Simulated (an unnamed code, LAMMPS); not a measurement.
# Glassy 85GeO2-15Li2O (mol %) (78 atoms): a single point, part 2 of 2

Wanted: forces, charges and levels of glassy 85GeO2-15Li2O (mol %) (78 atoms).

unnamed code; Kohn-Sham DFT, PBE, PAW (set soft_2), plane waves.

The cell: 22 Ge, 8 Li and 48 O. The quench rate of 30 K/ps far exceeds what a furnace or splat quench reaches. The starting topology of bonds comes from the classical model. Sampling is at Γ alone, for a cell whose shortest periodic width is 10 Å.

So far: Set-up; How the cell was made; Plane-wave single point.

### 3. Plane-wave single point (continued)

Valence density in the bc plane at fractional x = 0.613, with atoms of Ge and Li and O within 0.2 Å of it. It is the smooth field of the valence electrons, not physical close to the nuclei.

Ten steps, logarithmic in the rise over the least value, from '_' (0 e/Å³) to '@' (25 e/Å³), each cell a mean:
```
::::......____________::++****==::..______________::--==--
****--::..____________::++****==..__________________..::--
@@@@++::..____________..--====::..__________________..::==
####==::..______________........__________________....::--
::------::..________........______________________....::::
..--++**++--..____..----::..____________::==::____........
..--**##**==::..::--++**==::____________==**++..____....__
..::==++==--====--==++**==::____________::==::____..----..
__....::::++@@@@**------::....::::________..........----..
______....++@@@@**::......__--****::____..::====--....____
________..::++++--..________--**++::____..==****++--..____
__________........____________....______..==****++::..____
____________..____________________________::--==--..______
____________________________________________......________
______......______________________________________________
____..--==--..____________________________________________
__..--****++--..__________________________________________
__..--**##**--..__________________________________________
____::--==--::________________________....________________
______......______________________..--====::........______
________..______________________..::++****==::::::::......
..____..--::____________________..::++****==::::::--====--
::..____....______________........::--==--::....::==****++
::..__________________..::==--::::........______..==****++
```
Columns run along b (10.4 Å), rows up along c (10.4 Å). Atoms in or near the plane, at fractional coordinates: Ge at (0.24, 0.61), Li at (0.73, 0.72), Li at (0.54, 0.58), O at (0.46, 0.95), O at (0.67, 0.12), O at (0.11, 0.73), O at (0.79, 0.54), O at (0.93, 0.03), O at (0.15, 0.28).

Mean Löwdin charges: Ge +1.61, Li +0.80, O -0.80 e (they miss 0.55 % of the electrons, so they add up to more than the cell's charge). The largest share in the top eV of filled states is O p (97 % of the projected weight), and in the lowest eV of empty states Ge s (45 % of the projected weight).

### 4. Local order

Bonds and neighbours are counted at the geometry of the runs.

Density 3.58 g/cm³, 14.40 Å³ an atom.

Pair distribution functions g(r), in bins of 0.2 Å:

```tsv
r (Å)	total	O-O	O-Ge	O-Li	Ge-Ge	Ge-Li	Li-Li
1.60	0.79	0.00	2.26	0.00	0.00	0.00	0.00
1.80	3.51	0.00	9.77	0.99	0.00	0.00	0.00
2.00	0.74	0.00	0.56	4.37	0.00	0.00	0.00
2.20	0.28	0.00	0.00	1.75	0.00	0.00	5.77
2.40	0.12	0.13	0.00	0.61	0.00	0.00	0.00
2.60	0.84	1.74	0.07	0.16	0.00	0.77	8.45
2.80	1.64	3.74	0.00	1.03	0.00	1.59	0.00
3.00	0.86	1.58	0.23	0.39	0.20	0.83	6.21
3.20	0.73	0.80	0.16	0.46	2.12	2.47	0.00
3.40	1.04	0.88	0.36	0.70	4.49	2.19	1.23
3.60	0.81	0.51	1.04	0.81	0.44	1.57	2.21
3.80	0.87	0.72	1.06	1.21	0.39	0.71	0.00
4.00	1.06	0.68	1.54	1.68	0.35	0.32	0.84
4.20	1.27	0.75	2.04	1.64	0.41	0.57	0.82
4.40	1.21	0.78	1.86	1.09	1.05	0.80	0.71
4.60	1.13	0.89	1.36	1.11	1.48	0.85	1.35
4.80	1.01	0.98	0.92	1.41	1.20	0.78	0.00
5.00	0.87	1.05	0.71	0.74	1.03	0.70	0.56
```

Bonds by pair of elements; cutoffs follow the first minimum of g(r), held within bounds set by covalent radii, and pairs that aren't listed don't count as bonded:

```tsv
pair A-B	cutoff (Å)	bonds	mean length (Å)	spread (Å)	shortest (Å)	B about A	A about B
O-Ge	2.27	91	1.75	0.066	1.66	1.90	4.14
O-Li	2.58	28	2.07	0.145	1.88	0.583	3.5
```

How many atoms have how many bonded neighbours:

```tsv
element	mean	2	3	4	5	6
Ge	4.14	0	0	20	1	1
Li	3.5	1	2	5	0	0
O	2.48	31	13	2	2	0
```

Bond angles (no mean is given where the spread exceeds 20°):

```tsv
angle	count	mean (°)	spread (°)
O-Ge-O	145	109	14.7
Ge-O-Ge	43	148	12.5
Ge-O-Li	41	-	-
O-Li-O	37	-	-
Li-O-Li	18	-	-
```

Oxygen atoms by the number of network formers (Si, P, Ge, B, Al, As, Ga) bound to them:

```tsv
network formers bound to O	O atoms	per cent
0	0	0
1	5	10.4
2	43	89.6
```

Network units: each former by its oxygen neighbours and how many of them bridge to another former:

```tsv
former	O neighbours	bridging O	atoms
Ge	4	3	4
Ge	4	4	16
Ge	5	5	1
Ge	6	5	1
```

Bond length by coordination (bonds to H left out):

```tsv
element	coordination	atoms	mean bond length (Å)
Ge	4	20	1.73
Ge	5	1	1.83
Ge	6	1	1.92
Li	2	1	1.92
Li	3	2	2.02
Li	4	5	2.10
O	2	31	1.74
O	3	13	1.90
O	4	2	1.92
O	5	2	2.01
```

Rings of the network by King's shortest-path rule, up to 12 atoms, one path for each pair of neighbours; H, halogens, alkali and alkaline-earth atoms are left out, and the last column divides by all other atoms, bonded or not:

```tsv
ring size (atoms)	rings	per network atom
6	1	0.014
8	4	0.057
10	3	0.043
12	11	0.157
```

First main peaks of g(r), for some of the pairs, lie near 2.8 Å (O-O), 1.7 Å (O-Ge), 2.0 Å (O-Li) and 3.4 Å (Ge-Ge). With the cutoffs above, 91 % of Ge atoms have 4, 62 % of Li atoms have 4 and 65 % of O atoms have 2 bonded neighbours. The O-Ge-O angle averages 109° with a spread of 15°. 90 % of the oxygens bridge two formers (Ge) and 10 % are non-bridging. The commonest Ge unit has 4 oxygens, 4 of them shared with other formers (16 of 22 atoms). Rings of 12 atoms are the most common (58 % of those counted); sizes run from 6 to 12, where the search stops.

The surroundings of O39, which has 5 bonded neighbours where the commonest count for O is 2, nearest first, numbered as they follow in the input and with coordinates relative to it.

```tsv
atom	x	y	z	distance (Å)	bonds	Löwdin charge (e)	Fx	Fy	Fz (eV/Å)
O39	0.00	0.00	0.00	0.00	5	-1.01	0.01	1.05	-0.39
Ge20	0.35	-1.54	0.69	1.72	4	1.60	-0.93	-0.90	0.05
Li24	-1.02	0.09	-1.57	1.88	4	0.80	0.07	-0.41	-0.56
Li27	-0.48	1.62	0.92	1.93	3	0.79	-0.39	0.59	0.70
Li26	1.33	1.40	-0.32	1.95	3	0.76	0.25	0.12	0.33
Li29	1.54	-0.66	-1.80	2.46	4	0.78	-0.16	-0.63	-0.48
O65	1.21	-2.33	-0.58	2.68	3	-0.79	1.17	0.73	-1.27
O42	1.35	-1.41	2.05	2.83	2	-0.76	0.84	-0.68	1.60
```

The column of bonds counts only the pairs O-Ge within 2.27 Å, O-Li within 2.58 Å; other neighbours, such as metal atoms beside each other in a compound, aren't counted, and periodic images can show an atom twice.

### 5. What came out

- free energy per atom: -1581.5646 eV/atom
- pressure: 5.254 GPa
- r.m.s. force component: 1.105 eV/Å
- gap (highest filled to lowest empty level): 1.46 eV
- wall time of the 1 DFT run: 8.8 s

Between filled and empty levels lie 1.46 eV (at Γ alone); a semilocal functional tends to put such gaps too low. In a disordered cell it changes from sample to sample, and tail or defect levels can set it. With the cutoffs above, 91 % of Ge atoms have 4, 62 % of Li atoms have 4 and 65 % of O atoms have 2 bonded neighbours. 90 % of the oxygens bridge two formers (Ge) and 10 % are non-bridging.

**Limits.** The force components of 1.1 eV/Å r.m.s. reflect the temperature of the frame as well as the gap between the generating potential and DFT. The pressure of 5.3 GPa is that of one thermal frame, in which the classical model's bond lengths enter as well as the volume, without the kinetic term.

Wall times in the study that this comes from, which may hold more runs than are used here (Li4Ge11O24, 78 atoms), on shared hosts:

| program | run | level | k-mesh | cutoff | hardware | wall time |
| --- | --- | --- | --- | --- | --- | --- |
| unnamed code | SCF and DOS | PBE | 1×1×1 | 420 eV | 8 threads of Arm Neoverse V2 | 8.8 s |

[Logs are printed without paths, hosts, clocks, repeated set-up lines and the standing remarks that a program may print on its own settings, such as how far it seeks lower states.]

[Hosts, paths, dates, database ids (printed as entryN), source tags and the programs' standing remarks are cut or masked in the printed files.]
